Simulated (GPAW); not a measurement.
**CuGe15Te16 (GeTe32 Cu1): moments or none**

Wanted: the moments of CuGe15Te16 (GeTe32 Cu1) and the energy gained by spin polarisation.

Program: GPAW 26.7.0. Level of theory: PBE; plane waves with GPAW's PAW setups, scalar-relativistic. Results are calculated unless marked as measured.

### 1. The structure

The structure is tetragonal, space group P4/mmm (No. 123). Conventional cell: a = 12.040 Å, b = 12.040 Å, c = 6.020 Å, α = 90.00°, β = 90.00°, γ = 90.00°. Cu has 6 Te at 3.01 Å nearest. Nearest to Te lie 5 Ge at 3.01 Å and 1 Cu at 3.01 Å. Nearest to Ge lie 6 Te at 3.01 Å. Te has 6 Ge at 3.01 Å nearest. Te has 2 Cu at 3.01 Å and 4 Ge at 3.01 Å nearest. Ge has 6 Te at 3.01 Å nearest. substitutional dopants on the host's lattice, its constants typed without a cited source, atoms not relaxed. Farther neighbours and most contacts between anions are not listed.

The cell is a made-up one and need not be a known phase.

### 2. Run 1 (ferro +)

The parallel start comes first: it fits the smallest cell, keeps the most symmetry and shows whether parallel moments form.

order1.py

```python
import json
import numpy as np
from ase import Atoms
from ase.parallel import paropen, parprint
from gpaw import GPAW

atoms = Atoms(['Cu', 'Te', 'Ge', 'Te', 'Ge', 'Te', 'Ge', 'Te', 'Ge', 'Te', 'Ge', 'Te', 'Ge', 'Te', 'Ge', 'Te', 'Ge', 'Te', 'Ge', 'Te', 'Ge', 'Te', 'Ge', 'Te', 'Ge', 'Te', 'Ge', 'Te', 'Ge', 'Te', 'Ge', 'Te'],
    cell=[[12.04, 0.0, 0.0],
         [0.0, 12.04, 0.0],
         [0.0, 0.0, 6.02]],
    scaled_positions=[[0.0, 0.0, 0.0],
         [0.25, 0.0, 0.0],
         [0.0, 0.25, 0.5],
         [0.25, 0.25, 0.5],
         [0.25, 0.0, 0.5],
         [0.0, 0.0, 0.5],
         [0.25, 0.25, 0.0],
         [0.0, 0.25, 0.0],
         [0.0, 0.5, 0.0],
         [0.25, 0.5, 0.0],
         [0.0, 0.75, 0.5],
         [0.25, 0.75, 0.5],
         [0.25, 0.5, 0.5],
         [0.0, 0.5, 0.5],
         [0.25, 0.75, 0.0],
         [0.0, 0.75, 0.0],
         [0.5, 0.0, 0.0],
         [0.75, 0.0, 0.0],
         [0.5, 0.25, 0.5],
         [0.75, 0.25, 0.5],
         [0.75, 0.0, 0.5],
         [0.5, 0.0, 0.5],
         [0.75, 0.25, 0.0],
         [0.5, 0.25, 0.0],
         [0.5, 0.5, 0.0],
         [0.75, 0.5, 0.0],
         [0.5, 0.75, 0.5],
         [0.75, 0.75, 0.5],
         [0.75, 0.5, 0.5],
         [0.5, 0.5, 0.5],
         [0.75, 0.75, 0.0],
         [0.5, 0.75, 0.0]],
    pbc=True,
    magmoms=[1.0, 0.0, 0.0, 0.0, 0.0, 0.0, 0.0, 0.0, 0.0, 0.0, 0.0, 0.0, 0.0, 0.0, 0.0, 0.0, 0.0, 0.0, 0.0, 0.0, 0.0, 0.0, 0.0, 0.0, 0.0, 0.0, 0.0, 0.0, 0.0, 0.0, 0.0, 0.0])
atoms.calc = GPAW(mode={'name': 'pw', 'ecut': 450},
    xc='PBE',
    kpts={'size': (3, 3, 5), 'gamma': True},
    occupations={'name': 'fermi-dirac', 'width': 0.05},
    convergence={'density': 1e-05, 'energy': 1e-05},
    maxiter=200,
    mixer={'name': 'pulay', 'beta': 0.05, 'nmaxold': 6, 'weight': 50},
    symmetry={'tolerance': 1e-4},
    txt='order1.txt')
e = atoms.get_potential_energy(force_consistent=True)
res = {'free_energy': e, 'energy_sigma0': atoms.get_potential_energy(), 'fermi_energy': atoms.calc.get_fermi_level()}
res['moments'] = atoms.get_magnetic_moments().tolist()
res['total'] = atoms.get_magnetic_moment()
parprint('site moments (muB):', np.round(res['moments'], 3))
parprint(f"total moment: {res['total']:.3f} muB")
parprint(f'free energy: {e:.6f} eV')
atoms.calc.write('order1.gpw')
with paropen('results.json', 'w') as f:
    json.dump(res, f)
```

Started as:

```
$ OMP_NUM_THREADS=1 mpirun -n 4 gpaw python order1.py > order1.log
```

Numbers of over 12 decimals in the logs are rounded to 6 here.

Output:

```text
site moments (muB): [-0. -0.  0. -0.  0. -0. -0. -0. -0. -0.  0. -0. -0. -0. -0. -0. -0. -0.
 -0. -0.  0. -0. -0. -0.  0. -0. -0. -0. -0. -0. -0. -0.]
total moment: -0.001 muB
free energy: -124.461968 eV

--- order1.txt ---
Input parameters:
  mode=PW(ecut=450),
  convergence={'density': 1e-05, 'energy': 1e-05},
  kpts=MonkhorstPack(size=(3, 3, 5), gamma=True),
  maxiter=200,
  mixer=Pulay(name='pulay', nmaxold=6, beta=0.05, weight=50, sigma=0.015, g_ss=None),
  occupations=Occupations(name='fermi-dirac', width=0.05),
  symmetry=Symmetry(tolerance=0.0001),
  xc=XC(name='PBE')

Diagonalizing LCAO Hamiltonian
Converting LCAO to pw mode
        .-----------------------------.
       /|                             |
      / |                             |
     /  |                             |
    /   |                             |
   /  Ge|     Te     Ge      Te       |
  /     |                             |
 *   Te .---Ge------Te-----Ge---------.
 |     /                             /
 | Ge /e  Te  Ge  Ge Te  Te  Ge     /
 Te  Ge Ge  Te  Te  Ge Ge  Te      /
 |  /                             /
 | Te     Ge      Te     Ge      /
 |/                             /
 Cu-----Te------Ge-----Te------*

Atoms  # Å, Bohr magnetons
|    | symbol |        x |        y |        z |    initial magnetic moments |
|----|--------|----------|----------|----------|-----------------------------|
|  0 |     Cu | 0.000000 | 0.000000 | 0.000000 | ( 0.0000,  0.0000,  1.0000) |
|  1 |     Te | 3.010000 | 0.000000 | 0.000000 | ( 0.0000,  0.0000,  0.0000) |
|  2 |     Ge | 0.000000 | 3.010000 | 3.010000 | ( 0.0000,  0.0000,  0.0000) |
|  3 |     Te | 3.010000 | 3.010000 | 3.010000 | ( 0.0000,  0.0000,  0.0000) |
|  4 |     Ge | 3.010000 | 0.000000 | 3.010000 | ( 0.0000,  0.0000,  0.0000) |
|  5 |     Te | 0.000000 | 0.000000 | 3.010000 | ( 0.0000,  0.0000,  0.0000) |
|  6 |     Ge | 3.010000 | 3.010000 | 0.000000 | ( 0.0000,  0.0000,  0.0000) |
|  7 |     Te | 0.000000 | 3.010000 | 0.000000 | ( 0.0000,  0.0000,  0.0000) |
|  8 |     Ge | 0.000000 | 6.020000 | 0.000000 | ( 0.0000,  0.0000,  0.0000) |
|  9 |     Te | 3.010000 | 6.020000 | 0.000000 | ( 0.0000,  0.0000,  0.0000) |
| 10 |     Ge | 0.000000 | 9.030000 | 3.010000 | ( 0.0000,  0.0000,  0.0000) |
| 11 |     Te | 3.010000 | 9.030000 | 3.010000 | ( 0.0000,  0.0000,  0.0000) |
| 12 |     Ge | 3.010000 | 6.020000 | 3.010000 | ( 0.0000,  0.0000,  0.0000) |
| 13 |     Te | 0.000000 | 6.020000 | 3.010000 | ( 0.0000,  0.0000,  0.0000) |
| 14 |     Ge | 3.010000 | 9.030000 | 0.000000 | ( 0.0000,  0.0000,  0.0000) |
| 15 |     Te | 0.000000 | 9.030000 | 0.000000 | ( 0.0000,  0.0000,  0.0000) |
| 16 |     Ge | 6.020000 | 0.000000 | 0.000000 | ( 0.0000,  0.0000,  0.0000) |
| 17 |     Te | 9.030000 | 0.000000 | 0.000000 | ( 0.0000,  0.0000,  0.0000) |
| 18 |     Ge | 6.020000 | 3.010000 | 3.010000 | ( 0.0000,  0.0000,  0.0000) |
| 19 |     Te | 9.030000 | 3.010000 | 3.010000 | ( 0.0000,  0.0000,  0.0000) |
| 20 |     Ge | 9.030000 | 0.000000 | 3.010000 | ( 0.0000,  0.0000,  0.0000) |
| 21 |     Te | 6.020000 | 0.000000 | 3.010000 | ( 0.0000,  0.0000,  0.0000) |
| 22 |     Ge | 9.030000 | 3.010000 | 0.000000 | ( 0.0000,  0.0000,  0.0000) |
| 23 |     Te | 6.020000 | 3.010000 | 0.000000 | ( 0.0000,  0.0000,  0.0000) |
| 24 |     Ge | 6.020000 | 6.020000 | 0.000000 | ( 0.0000,  0.0000,  0.0000) |
| 25 |     Te | 9.030000 | 6.020000 | 0.000000 | ( 0.0000,  0.0000,  0.0000) |
| 26 |     Ge | 6.020000 | 9.030000 | 3.010000 | ( 0.0000,  0.0000,  0.0000) |
| 27 |     Te | 9.030000 | 9.030000 | 3.010000 | ( 0.0000,  0.0000,  0.0000) |
| 28 |     Ge | 9.030000 | 6.020000 | 3.010000 | ( 0.0000,  0.0000,  0.0000) |
| 29 |     Te | 6.020000 | 6.020000 | 3.010000 | ( 0.0000,  0.0000,  0.0000) |
| 30 |     Ge | 9.030000 | 9.030000 | 0.000000 | ( 0.0000,  0.0000,  0.0000) |
| 31 |     Te | 6.020000 | 9.030000 | 0.000000 | ( 0.0000,  0.0000,  0.0000) |

Unit cell  # Å
| periodic |         x |         y |        z |   lengths |    angles |
|----------|-----------|-----------|----------|-----------|-----------|
|      yes | 12.040000 |  0.000000 | 0.000000 | 12.040000 | 90.000000 |
|      yes |  0.000000 | 12.040000 | 0.000000 | 12.040000 | 90.000000 |
|      yes |  0.000000 |  0.000000 | 6.020000 |  6.020000 | 90.000000 |

Number of symmetries: 16

BZ-sampling:
  Number of BZ points: 45
  Number of IBZ points: 9

  Monkhorst-Pack size: [3, 3, 5]
  Monkhorst-Pack shift: [0, 0, 0]

K-points  # in reciprocal-cell coordinates
|   |                                coordinates |     weight |
|---|--------------------------------------------|------------|
| 0 | (  0.00000000,   0.00000000,   0.00000000) | 0.02222222 |
| 1 | (  0.00000000,   0.00000000,   0.20000000) | 0.04444444 |
| 2 | (  0.00000000,   0.00000000,   0.40000000) | 0.04444444 |
| 3 | (  0.33333333,   0.00000000,   0.00000000) | 0.08888889 |
| 4 | (  0.33333333,   0.00000000,   0.20000000) | 0.17777778 |
| 5 | (  0.33333333,   0.00000000,   0.40000000) | 0.17777778 |
| 6 | (  0.33333333,   0.33333333,   0.00000000) | 0.08888889 |
| 7 | (  0.33333333,   0.33333333,   0.20000000) | 0.17777778 |
| 8 | (  0.33333333,   0.33333333,   0.40000000) | 0.17777778 |

Plane wave coefficients: 18958
Cutoff: 450.000000 eV

Spin-components: 2 (collinear spins)
Bands:           105
Projectors:      161
Spin-degeneracy: 1
Datatype:        complex128

Parallelization:
  kpt:    4
  domain: 1
  band:   1

Density:
  Valence electrons: 167.0
  Components: 2
  Grid points: [60 60 30]
  Charge: 0.0  # |e|

Potential:
  Grid points: [60 60 30]

species:
  Cu:
    name:    Copper
    Z:       29.0
    valence: 11
    core:    18
    charge:  0.0  # [|e|]
    compensation charges:
      type: gauss
      rc: 0.33  # [Å]
      lmax: 2
    cutoffs:
      filter: 2.06  # [Å]
      core: 2.43  # [Å]
    projectors
    | kind |    occ | energy [eV] | rcut [Å] |
    |------|--------|-------------|----------|
    |   4s |  1.000 |      -4.609 |    1.164 |
    |   4p |  0.000 |      -0.698 |    1.164 |
    |   3d | 10.000 |      -5.039 |    1.058 |
    |    s |        |      22.603 |    1.164 |
    |    p |        |      26.513 |    1.164 |
    |    d |        |      22.172 |    1.058 |

    Using partial waves for Cu as LCAO basis

  Te:
    name:    Tellurium
    Z:       52.0
    valence: 6
    core:    46
    charge:  0.0  # [|e|]
    compensation charges:
      type: gauss
      rc: 0.36  # [Å]
      lmax: 2
    cutoffs:
      filter: 2.09  # [Å]
      core: 3.17  # [Å]
    projectors
    | kind |    occ | energy [eV] | rcut [Å] |
    |------|--------|-------------|----------|
    |   5s |  2.000 |     -15.089 |    1.180 |
    |   5p |  4.000 |      -5.955 |    1.196 |
    |    s |        |      12.123 |    1.180 |
    |    p |        |      21.256 |    1.196 |
    |    d |        |       0.000 |    1.238 |

    Using partial waves for Te as LCAO basis

  Ge:
    name:    Germanium
    Z:       32.0
    valence: 4
    core:    28
    charge:  0.0  # [|e|]
    compensation charges:
      type: gauss
      rc: 0.32  # [Å]
      lmax: 2
    cutoffs:
      filter: 1.77  # [Å]
      core: 3.42  # [Å]
    projectors
    | kind |    occ | energy [eV] | rcut [Å] |
    |------|--------|-------------|----------|
    |   4s |  2.000 |     -11.726 |    1.005 |
    |   4p |  2.000 |      -3.896 |    1.005 |
    |    s |        |      15.485 |    1.005 |
    |    p |        |      23.315 |    1.005 |
    |    d |        |       0.000 |    1.005 |

    Using partial waves for Ge as LCAO basis

Reference energy: -3858136.954570  # eV

eigensolver:
  PPCG
  Converge bands: occupied
  niter=2

density mixing:
  Pulay-Mixer
  Linear mixing parameters: 0.05
  Old densities: 6
  Fourier metric: weight=50, sigma=0.015

occupation numbers:
  Fermi-Dirac:
    width: 0.0500  # eV

poisson solver:
  ecut: 3600.000000  # eV

xc functional:
  name: PBE with 2 nearest neighbor stencil

convergence criteria:
- Maximum integral of absolute [dens]ity change: 1e-05 electrons / valence electron
- Maximum [total energy] change in last 3 cyles: 1e-05 eV / valence electron
- Maximum integral of absolute [eigenst]ate change: 4e-08 eV^2 / valence electron
maximum number of iterations: 200

SCF iterations
|iter     |      energy | eigst |  dens |  magmom |
|---------|-------------|-------|-------|---------|
|iter:   1|       0s | -125.235442 | -0.32 |       |  +0.9887|
|iter:   2|      20s | -124.577411 | -1.67 | -1.21 |  +0.9579|
|iter:   3|      41s | -124.408578 | -2.40 | -1.28 |  +0.8992|
|iter:   4|      62s | -124.374542 | -2.16 | -1.33 |  +0.6258|
|iter:   5|      83s | -124.344191 | -3.54 | -1.55 |  +0.6383|
|iter:   6|     103s | -124.376464 | -3.03 | -1.54 |  +0.4292|
|iter:   7|     124s | -124.387936 | -3.54 | -1.74 |  +0.3565|
|iter:   8|     145s | -124.417486 | -3.76 | -1.84 |  +0.1626|
|iter:   9|     165s | -124.413748 | -3.89 | -2.20 |  +0.1229|
|iter:  10|     187s | -124.416420 | -4.24 | -2.37 |  +0.0550|
[... 12 iterations left out ...]
|iter:  23|     453s | -124.417635c| -7.72c| -4.07 |  -0.0066|
|iter:  24|     463s | -124.417632c| -7.76c| -4.17 |  -0.0051|
|iter:  25|     479s | -124.417634c| -7.97c| -4.35 |  -0.0046|
|iter:  26|     490s | -124.417635c| -7.79c| -4.48 |  -0.0046|
|iter:  27|     500s | -124.417635c| -7.89c| -4.52 |  -0.0043|
|iter:  28|     511s | -124.417634c| -8.43c| -4.54 |  -0.0040|
|iter:  29|     531s | -124.417635c| -8.19c| -4.57 |  -0.0026|
|iter:  30|     542s | -124.417635c| -8.39c| -4.80 |  -0.0019|
|iter:  31|     552s | -124.417635c| -8.48c| -4.95 |  -0.0012|
|iter:  32|     562s | -124.417636c| -8.66c| -5.10c|  -0.0009|

Converged in 32 steps
Energy contributions relative to reference atoms: (reference = -3858136.954570)

Energy contributions:
  Kinetic:         136.659219
  Coulomb:        -149.012466
  Zero:              2.443833
  External:          0.000000
  Xc:             -114.463889
  Entropy:          -0.088665
  Spinorbit:         0.000000
  ----------------------------
  Free energy:    -124.461968
  Extrapolated:   -124.417636

dipole moment: (-349.555849, -349.555849, -356.534852)  # |e|*Ang

Total magnetic moment: (0.000000, 0.000000, -0.000890)

Local magnetic moments
|        x |        y |         z |
|----------|----------|-----------|
| 0.000000 | 0.000000 | -0.000154 |  # Cu   0
| 0.000000 | 0.000000 | -0.000035 |  # Te   1
| 0.000000 | 0.000000 |  0.000002 |  # Ge   2
| 0.000000 | 0.000000 | -0.000017 |  # Te   3
| 0.000000 | 0.000000 |  0.000002 |  # Ge   4
| 0.000000 | 0.000000 | -0.000024 |  # Te   5
| 0.000000 | 0.000000 | -0.000003 |  # Ge   6
| 0.000000 | 0.000000 | -0.000035 |  # Te   7
| 0.000000 | 0.000000 | -0.000004 |  # Ge   8
| 0.000000 | 0.000000 | -0.000008 |  # Te   9
| 0.000000 | 0.000000 |  0.000002 |  # Ge  10
| 0.000000 | 0.000000 | -0.000017 |  # Te  11
| 0.000000 | 0.000000 | -0.000001 |  # Ge  12
| 0.000000 | 0.000000 | -0.000007 |  # Te  13
| 0.000000 | 0.000000 | -0.000003 |  # Ge  14
| 0.000000 | 0.000000 | -0.000035 |  # Te  15
[...]
| 0.000000 | 0.000000 | -0.000003 |  # Ge  22
| 0.000000 | 0.000000 | -0.000008 |  # Te  23
| 0.000000 | 0.000000 |  0.000001 |  # Ge  24
| 0.000000 | 0.000000 | -0.000008 |  # Te  25
| 0.000000 | 0.000000 | -0.000001 |  # Ge  26
| 0.000000 | 0.000000 | -0.000017 |  # Te  27
| 0.000000 | 0.000000 | -0.000001 |  # Ge  28
| 0.000000 | 0.000000 | -0.000004 |  # Te  29
| 0.000000 | 0.000000 | -0.000003 |  # Ge  30
| 0.000000 | 0.000000 | -0.000008 |  # Te  31

Fermi level: 5.880
Eigenvalues  # (at kpt = [0.000, 0.000, 0.000])
| band index |      eig [eV] | occ [0-1] |      eig [eV] | occ [0-1] |
|------------|---------------|-----------|---------------|-----------|
|          0 |        -6.869 |     1.000 |        -6.869 |     1.000 |
|        ... |               |           |               |           |
|         75 |         4.657 |     1.000 |         4.657 |     1.000 |
|         76 |         4.970 |     1.000 |         4.970 |     1.000 |
|         77 |         5.206 |     1.000 |         5.206 |     1.000 |
|         78 |         5.218 |     1.000 |         5.218 |     1.000 |
|         79 |         5.218 |     1.000 |         5.218 |     1.000 |
|         80 |         5.380 |     1.000 |         5.380 |     1.000 |
|         81 |         5.649 |     0.990 |         5.649 |     0.990 |
|         82 |         5.649 |     0.990 |         5.649 |     0.990 |
|         83 |         5.916 |     0.327 |         5.916 |     0.328 |
|         84 |         6.832 |     0.000 |         6.832 |     0.000 |
|         85 |         6.981 |     0.000 |         6.981 |     0.000 |
|         86 |         7.006 |     0.000 |         7.006 |     0.000 |
|         87 |         7.006 |     0.000 |         7.006 |     0.000 |
|         88 |         7.017 |     0.000 |         7.017 |     0.000 |
|         89 |         7.033 |     0.000 |         7.034 |     0.000 |
|         90 |         7.134 |     0.000 |         7.134 |     0.000 |
|        ... |               |           |               |           |
|        104 |        10.327 |     0.000 |        10.327 |     0.000 |

No gap
No difference between direct/indirect transitions
```

It took 9.9 min on 4 MPI ranks of Arm Neoverse V2, shared host; peak memory 2.7 GiB; 40 min of CPU time.

Spin moment in the augmentation sphere by element, in μB:

| element | atoms | mean | spread (r.m.s.) | least | largest |
| --- | --- | --- | --- | --- | --- |
| Cu | 1 | -0.0002 | 0.0000 | -0.0002 | -0.0002 |
| Te | 16 | 0.0000 | 0.0000 | 0.0000 | 0.0000 |
| Ge | 15 | 0.0000 | 0.0000 | 0.0000 | 0.0000 |

The atoms farthest from the mean of their element:

| atom | x, y, z (Å) | spin moment in the augmentation sphere (μB) |
| --- | --- | --- |
| Te2 | 3.01, 0.00, 0.00 | 0.0000 |
| Te8 | 0.00, 3.01, 0.00 | 0.0000 |
| Te16 | 0.00, 9.03, 0.00 | 0.0000 |
| Te18 | 9.03, 0.00, 0.00 | 0.0000 |
| Te30 | 6.02, 6.02, 3.01 | 0.0000 |
| Te22 | 6.02, 0.00, 3.01 | 0.0000 |
| Te14 | 0.00, 6.02, 3.01 | 0.0000 |
| Te10 | 3.01, 6.02, 0.00 | 0.0000 |

This step gave:

| Item | Value |
| --- | --- |
| final state | non-magnetic |

After 32 cycles the seed has died away: no moment is left.

[end of part 1 of 2]

[Logs and program files are shortened in this print: banners, set-up blocks, solver, clock and traceback lines can be left out without a mark of their own.]

[Logs are printed without paths, hosts, clocks, repeated set-up lines and the standing remarks that a program may print on its own settings, such as how far it seeks lower states.]

[Hosts, paths, dates, database ids (printed as entryN), source tags and the programs' standing remarks are cut or masked in the printed files.]

[Where a cell is said to come from a database of computed structures, the database is the Materials Project.]
